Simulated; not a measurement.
# From HSE06 to G0W0: H6PbCI3N (CH3NH3PbI3)

How far does one-shot GW move the HSE06 gap of H6PbCI3N (CH3NH3PbI3)?

Program: the unnamed code. Level of theory: HSE06, then G0W0 on it, plane waves, PAW. Results are calculated unless marked as measured.

The structure was built from a prototype and need not be the compound's stable phase.

### Step 1. Set-up

The cell holds 12 atoms: 1 C, 1 N, 6 H, 1 Pb and 3 I. Its edges and angles: a = 6.201 Å, b = 6.271 Å, c = 6.109 Å, α = 90.1°, β = 89.9°, γ = 89.6°.

The structure was relaxed with PBEsol-D3(BJ). The runs that relaxed it are not among those shown. Spin-orbit coupling is left out unless a step names it. The default PAW set here is soft_2. Its files were made with PBE.

### Step 2. HSE06 levels on the mesh and at listed points

HSE06 mixes in a quarter of exact exchange at short range.

This step: DFT, HSE06, plane waves, PAW.

Input file input.yaml:

```yaml
crystal:
  lattice:
    - [6.2011612532, 0.0214916833, 0.0032272617]
    - [0.0214916833, 6.2709941061, -0.0028709233]
    - [0.0032272617, -0.0028709233, 6.1090437724]
  atoms:
    - { symbol: C, position: [0.9112110935, 0.9576718953, 0.9996988103] }
    - { symbol: "N", position: [0.126346717, 0.0579547956, 0.0002658709] }
    - { symbol: H, position: [0.9323985377, 0.783606171, 0.9983685453] }
    - { symbol: H, position: [0.2162203099, 1.015149571, 0.8617758637] }
    - { symbol: H, position: [0.823409493, 0.0090650962, 0.8525145161] }
    - { symbol: H, position: [0.118950993, 0.2237687831, 0.0012519658] }
    - { symbol: H, position: [0.8233506839, 0.0072511031, 0.1477688963] }
    - { symbol: H, position: [0.2160093061, 1.0138886177, 0.1381943464] }
    - { symbol: Pb, position: [0.4884799531, 0.4861077303, 0.4999309968] }
    - { symbol: I, position: [0.4222418864, 0.5429610874, -2.66964e-05] }
    - { symbol: I, position: [0.4383537462, -0.0159519279, 0.5001482389] }
    - { symbol: I, position: [-0.0264469183, 0.4177691413, 0.4998244199] }
kpoints:
  mp_grid: { grid: [2, 2, 2] }
  band_path:
    path: [[0.0, 0.0, 0.0], [0.5, 0.0, 0.0], [0.5, 0.5, 0.0], [0.5, 0.5, 0.5]]
    npoints: 1
hamiltonian:
  xc: hse06
scf:
  occupations: { method: fixed }
  n_extra_bands: 8
output:
  eigenvalues: true
```

On the command line:

```sh
dft run input.yaml --threads 3 --pin off --max-ram 92160MiB --backend cuda --events-out ev --progress --plain --runs-dir out --devices 1 --max-vram 13GiB  # rebuilt from the run's record
```

Numbers of over 12 decimals in the logs are rounded to 6 here.

Output:

```text
scf.n_extra_bands = 8 over 40 filled bands (N_el = 80.0): the run solves 48 bands
GPUs: using 1 of 1 available (devices: 1).
Engine: dft, x86_64-unknown-linux-gnu
Pseudopotentials: kind: paw
Pseudopotential: C, paw, valence charge 4, recommended cutoff 420 eV (normal), C.paw
Pseudopotential: N, paw, valence charge 5, recommended cutoff 420 eV (normal), N.paw
Pseudopotential: H, paw, valence charge 1, recommended cutoff 420 eV (normal), H.paw
Pseudopotential: Pb, paw, valence charge 14, recommended cutoff 420 eV (normal), Pb.paw
Pseudopotential: I, paw, valence charge 17, recommended cutoff 420 eV (normal), I.paw
Functional definition: HSE06
  parameter a = 0.25
  parameter omega = 0.11/bohr
  exchange = pbe_x - a*pbe_x_sr(omega) + a*exact_x_sr(omega)
  correlation = pbe_c
davidson cushion auto → on  (no smearing: the cushion is to keep the highest requested band from converging to the state above it; pin scf.eigensolver.cushion to override)
device memory: the entry about to start is reckoned to put 3.4 GiB on a device that reports 40.2 GiB free (of which the cap on the GPU budget leaves the run 13.0 GiB)
GPU FFT provider: cuFFT
GPU libraries: cuBLAS 13.8.2, cuFFT 12.4.0, cuSOLVER 12.3.4
Crystal: 12 atoms, lattice volume = 237.562 Å³
Basis set: ecut = 420 eV, 4641 PW (Γ)
Bands: 48, of which v1, the nominal top of the filled ones, is band 40 counted from 1 (39 counted from 0)
Symmetry: 1 space group operations
Space group: P1 (ITA 1), of the structure as read, at distance tolerance 6.2e-5 Å
k-points: 8
Non-local potential: C, projectors of the file, l = 0: 2, l = 1: 2, l = 2: 1
Non-local potential: N, projectors of the file, l = 0: 2, l = 1: 2, l = 2: 1
Non-local potential: H, projectors of the file, l = 0: 2, l = 1: 1
Non-local potential: Pb, projectors of the file, l = 0: 2, l = 1: 2, l = 2: 2, l = 3: 2
Non-local potential: I, projectors of the file, l = 0: 2, l = 1: 2, l = 2: 2, l = 3: 2
PAW form: soft (Blöchl's): semilocal exchange-correlation on the pseudo side does not see the compensation charge
PAW frozen core: C, regenerated for the run's functional, and the local potential with it (the file was generated under x = pbe(κ = 0.804, μ = 0.219515), c = pbe(β = 0.066725))
PAW frozen core: N, regenerated for the run's functional, and the local potential with it (the file was generated under x = pbe(κ = 0.804, μ = 0.219515), c = pbe(β = 0.066725))
PAW frozen core: Pb, regenerated for the run's functional, and the local potential with it (the file was generated under x = pbe(κ = 0.804, μ = 0.219515), c = pbe(β = 0.066725))
PAW frozen core: I, regenerated for the run's functional, and the local potential with it (the file was generated under x = pbe(κ = 0.804, μ = 0.219515), c = pbe(β = 0.066725))
PAW one-centre angular grid: C, 110 points (default); XC on 64 Gauss nodes
PAW one-centre angular grid: N, 110 points (default); XC on 64 Gauss nodes
PAW one-centre angular grid: H, 110 points (default); XC on 64 Gauss nodes
PAW one-centre angular grid: Pb, 590 points (default); XC on 64 Gauss nodes
PAW one-centre angular grid: I, 590 points (default); XC on 96 Gauss nodes
Initial density: superposition of atomic densities (neutral atoms: chi_scale 0, normalization atom), corrected by the library's trained network
Initial wavefunctions: pseudopotential atomic-orbital guess
GPU buffer pool allocated for 91125 grid points (all kernels)
GPU transforms: local potential and band sums: pruned to the plane-wave sphere, on 45×45×45
Functional: x = pbe(κ = 0.804, μ = 0.219515), c = pbe(β = 0.066725), warm-up for x = pbe(κ = 0.804, μ = 0.219515) + 0.25 (exact − pbe) at short range (hse, ω = 0.207870 Å⁻¹), c = pbe(β = 0.066725); HSE06 as pw.x's `hse` composes it (authors' and Libxc's form: `xc: wpbeh`)
SCF iter   1: F=—  HF=-35179.376638 eV  |F-HF|=—  |Δ(HF+E_count)|=         —  Δρ=3.43e-3  dr2=4.73e-2  ethr=1.77e-3  ⟨swp⟩=12.2  Hψ=1760  notcnv=0
preconditioner: auto → none  [insulator: Δε(μ)=1.751 eV  Ē_g=12.768 eV  n_scr=48 (ndim 8)  ℏωp=16.7 eV  f_vac=0.145]
iter 2 solved again at ethr=4.47e-6 eV; its pass at ethr=5.91e-5 eV (dr2=3.58e-3 eV) is discarded
SCF iter   2: F=—  HF=-35179.365056 eV  |F-HF|=—  |Δ(HF+E_count)|=   1.16e-2  Δρ=1.39e-3  dr2=3.53e-3  ethr=4.47e-6  ⟨swp⟩=3.1  Hψ=1966  notcnv=0  defer=1
SCF iter   3: F=—  HF=-35179.364659 eV  |F-HF|=—  |Δ(HF+E_count)|=   3.97e-4  Δρ=6.01e-4  dr2=6.18e-4  ethr=4.41e-6  ⟨swp⟩=3.4  Hψ=991  notcnv=0  defer=1
SCF iter   4: F=-35179.364856 eV  HF=-35179.364859 eV  |F-HF|=3.73e-6  |Δ(HF+E_count)|=   2.01e-4  Δρ=1.08e-4  dr2=2.51e-5  ethr=7.73e-7  ⟨swp⟩=4.2  Hψ=1032  notcnv=0  defer=1
SCF 1 stopped early in 4 iterations: F = -35179.364856 eV  dr2 = 2.51e-5
  greatest PAW one-centre occupation: 0.999 electrons in one spin orbital (limit 2), on the I atom at site 11 (counted from 0), in its partial waves of l = 2
device memory: the entry about to start is reckoned to put 4.1 GiB on a device that reports 40.0 GiB free (of which the cap on the GPU budget leaves the run 13.0 GiB)
GPU FFT provider: cuFFT
GPU libraries: cuBLAS 13.8.2, cuFFT 12.4.0, cuSOLVER 12.3.4
Initial density: handed on by an earlier stage of this run
Initial wavefunctions: those handed on with the density
GPU buffer pool allocated for 91125 grid points (all kernels)
GPU transforms: local potential and band sums: pruned to the plane-wave sphere, on 45×45×45
Functional: x = pbe(κ = 0.804, μ = 0.219515) + 0.25 (exact − pbe) at short range (hse, ω = 0.207870 Å⁻¹), c = pbe(β = 0.066725); HSE06 as pw.x's `hse` composes it (authors' and Libxc's form: `xc: wpbeh`)
Exchange kernel: α = 0.2500, screened, ω = 0.2079 Å⁻¹, Wigner–Seitz truncation, v(0) = 988.7616 eV·Å³, q-mesh 2×2×2, nearest image of the exchange supercell L = 12.22 Å, pair-density grid 30×30×30, without the augmentation charges, whose exchange is taken in its separable form by FFT convolution over the k-point mesh (sized by the pseudopotential files, 45×45×45 at the most), smooth part of the exact exchange by density-matrix convolution in up to 2.82 GiB of GPU memory as planned if the GPU has room (build and FFT work areas not counted)
Frozen-core exchange: fock
SCF iter   1: F=—  HF=-35197.415538 eV  |F-HF|=—  |Δ(HF+E_count)|=         —  Δρ=3.79e-3  dr2=2.93e-2  ethr=3.14e-7  ⟨swp⟩=10.4  Hψ=2217  notcnv=0
preconditioner: auto → none  [insulator: Δε(μ)=2.287 eV  Ē_g=11.937 eV  n_scr=48 (ndim 8)  ℏωp=14.9 eV  f_vac=0.144]
SCF iter   2: F=—  HF=-35197.405928 eV  |F-HF|=—  |Δ(HF+E_count)|=   9.61e-3  Δρ=1.35e-3  dr2=3.64e-3  ethr=3.14e-7  ⟨swp⟩=5.4  Hψ=1459  notcnv=0
SCF iter   3: F=—  HF=-35197.418056 eV  |F-HF|=—  |Δ(HF+E_count)|=   1.21e-2  Δρ=7.10e-4  dr2=9.00e-4  ethr=3.14e-7  ⟨swp⟩=5.6  Hψ=1550  notcnv=0
SCF iter   4: F=—  HF=-35197.417843 eV  |F-HF|=—  |Δ(HF+E_count)|=   2.13e-4  Δρ=1.17e-4  dr2=3.55e-5  ethr=3.14e-7  ⟨swp⟩=4.0  Hψ=1175  notcnv=0
SCF iter   5: F=—  HF=-35197.418001 eV  |F-HF|=—  |Δ(HF+E_count)|=   1.58e-4  Δρ=7.54e-5  dr2=1.96e-5  ethr=2.49e-8  ⟨swp⟩=5.9  Hψ=1406  notcnv=0
SCF iter   6: F=-35197.417994 eV  HF=-35197.417997 eV  |F-HF|=2.44e-6  |Δ(HF+E_count)|=   4.28e-6  Δρ=2.39e-5  dr2=3.30e-6  ethr=2.39e-8  ⟨swp⟩=4.0  Hψ=1162  notcnv=0
SCF 2 stopped early in 6 iterations: F = -35197.417994 eV  dr2 = 3.30e-6
  greatest PAW one-centre occupation: 0.999 electrons in one spin orbital (limit 2), on the I atom at site 9 (counted from 0), in its partial waves of l = 2
hybrid outer 1: dexx = +1.357e-2 eV, tail = 4.31e-5 eV
GPU FFT provider: cuFFT
GPU libraries: cuBLAS 13.8.2, cuFFT 12.4.0, cuSOLVER 12.3.4
GPU buffer pool allocated for 91125 grid points (all kernels)
GPU transforms: local potential and band sums: pruned to the plane-wave sphere, on 45×45×45
Exchange kernel: α = 0.2500, screened, ω = 0.2079 Å⁻¹, Wigner–Seitz truncation, v(0) = 988.7616 eV·Å³, q-mesh 2×2×2, nearest image of the exchange supercell L = 12.22 Å, pair-density grid 30×30×30, without the augmentation charges, whose exchange is taken in its separable form by FFT convolution over the k-point mesh (sized by the pseudopotential files, 45×45×45 at the most), smooth part of the exact exchange by density-matrix convolution in up to 2.82 GiB of GPU memory as planned if the GPU has room (build and FFT work areas not counted)
Frozen-core exchange: fock
SCF iter   1: F=—  HF=-35197.417774 eV  |F-HF|=—  |Δ(HF+E_count)|=         —  Δρ=3.07e-5  dr2=2.87e-6  ethr=2.70e-7  ⟨swp⟩=5.1  Hψ=992  notcnv=0
preconditioner: auto → none  [insulator: Δε(μ)=2.270 eV  Ē_g=11.934 eV  n_scr=48 (ndim 8)  ℏωp=14.9 eV  f_vac=0.147]
iter 2 solved again at ethr=2.23e-10 eV; its pass at ethr=3.11e-9 eV (dr2=1.78e-7 eV) is discarded
SCF iter   2: F=—  HF=-35197.417773 eV  |F-HF|=—  |Δ(HF+E_count)|=   5.78e-7  Δρ=1.11e-5  dr2=2.49e-7  ethr=2.23e-10  ⟨swp⟩=2.5  Hψ=2071  notcnv=0
SCF iter   3: F=-35197.417773 eV  HF=-35197.417773 eV  |F-HF|=4.68e-8  |Δ(HF+E_count)|=   5.31e-7  Δρ=6.03e-6  dr2=7.65e-8  ethr=2.23e-10  ⟨swp⟩=7.0  Hψ=1234  notcnv=0  defer=1
SCF 3 converged in 3 iterations: F = -35197.417773 eV  dr2 = 7.65e-8
hybrid outer 2: dexx = +6.825e-7 eV, tail = 1.75e-7 eV, Δε = 3.41e-3 eV (about 2.65e-4 eV left of the loop's levels)
the search or the solves at the SCF's close seem to have found levels that the self-consistency loop had missed (the run counts 1). By its estimate they hold under 1e-12 electrons; where the run keeps them, the occupations were computed again with them
device memory: the entry about to start is reckoned to put 1.3 GiB on a device that reports 39.8 GiB free (of which the cap on the GPU budget leaves the run 13.0 GiB)
NSCF: frozen V_eff on 4 k-points
hybrid SCF converged: 2 outer / 9 inner (+4 warm-up), last move |dexx| = 6.82e-7 eV, tail = 1.75e-7 eV
Stability not checked: this state was not tested for a lower state beside it, because the functional holds exact exchange (a hybrid, or Hartree-Fock), whose exchange loop this test does not read (fock_operator; see scf.lower_state_search)
Free energy (F): -35197.417774 eV
Frozen-core exchange: fock
Harris-Foulkes:  -35197.417774 eV  (|F-HF|=4.68e-8)
Internal energy: -35197.417774 eV  (E = F + TS)
E sigma→0 (E₀):  -35197.417774 eV
Fermi energy:    3.468512 eV
--- Per-component energies (eV) ---
  E_band       = -1587.434938
  E_kinetic    = 1159.952981
  E_local      = -8971.741555  (includes V_loc(G=0)·N_el)
  E_nonlocal   = 159.283417
  E_hartree    = 4280.410715
  E_xc         = -616.965873
  E_vxc        = -579.699947  (∫ρ·V_xc dr)
  E_exx        = -216.097616  (= α·E_x^exact, valence–valence)
  E_paw        = -25036.131998  (= ΣΔE_a)
  E_vpaw       = -1483.844625  (= ΣTr[D̂ρ^β])
  E_aug_tail   = -0.007511  (compensation charges beyond the density's cutoff)
  E_ewald      = -5955.339319
  E_core_change = -0.781016  (= ΣΔE_core)
  E_smearing   = -0.000000  (= −TS)
  E_closure    = 0.000000  (closes the sum)
  Σ components = -35197.417774   (vs F -35197.417774, Δ=-7.28e-12)
--- Band table (eV; the first three rows and the last of 8) ---
  k-point 0: bands = [... 36 lower, 1.8851, 1.9523, 2.1165, 2.2146, 7.8450, 8.5690, 8.5740, 9.0076, ... 4 higher]
  k-point 1: bands = [... 36 lower, 1.9502, 2.0597, 2.1392, 2.7015, 6.7037, 8.4586, 9.2248, 9.3953, ... 4 higher]
  k-point 2: bands = [... 36 lower, 1.6623, 2.0251, 2.1266, 2.6820, 6.3228, 8.5555, 8.8922, 9.3977, ... 4 higher]
  k-point 7: bands = [... 36 lower, 2.2451, 2.4936, 2.5374, 3.4685, 5.7382, 5.8376, 6.1065, 8.6809, ... 4 higher]
```

The job ended after 19 s (1 × NVIDIA H100 80GB HBM3 (shared by 6 runs) with 3 threads of AMD EPYC 7R13 (Zen 3), shared host; peak memory 1.3 GiB; 28 s of CPU time).

Numbers from this step:

| Quantity | Value |
| --- | --- |
| gap | 2.270 eV |
| valence top at | R |
| conduction bottom at | R |
| least direct gap | 2.270 eV |
| exact-exchange fraction | 0.25 |

Over mesh and listed points the gap is 2.270 eV, direct, at k = (0.500, 0.500, 0.500).

(Part 1 of 3 ends here.)

[Paths, hosts, dates, memory and timing lines, banners, echoed tables and standing remarks are left out of the program output.]

[Logs are printed without paths, hosts, clocks, repeated set-up lines and the standing remarks that a program may print on its own settings, such as how far it seeks lower states.]

[Runs of the session that timed out or met a known fault of the program may be left out.]

[Cells called generated may have been cut or substituted from an entry of the Crystallography Open Database or the Materials Project.]

[Hosts, paths, dates, database ids (printed as entryN), source tags and the programs' standing remarks are cut or masked in the printed files.]

[Where an RPA ε∞ is given, it is that of the G0W0 mesh and is not shown converged in it. Names of k-points follow the symmetry that the program found, which can be lower than the space group named. Band edges on a path are those of the sampled points; other points can move an edge, and change direct to indirect where valleys lie close.]

[Hybrid gaps are those of their k-mesh and are not shown converged in it.]
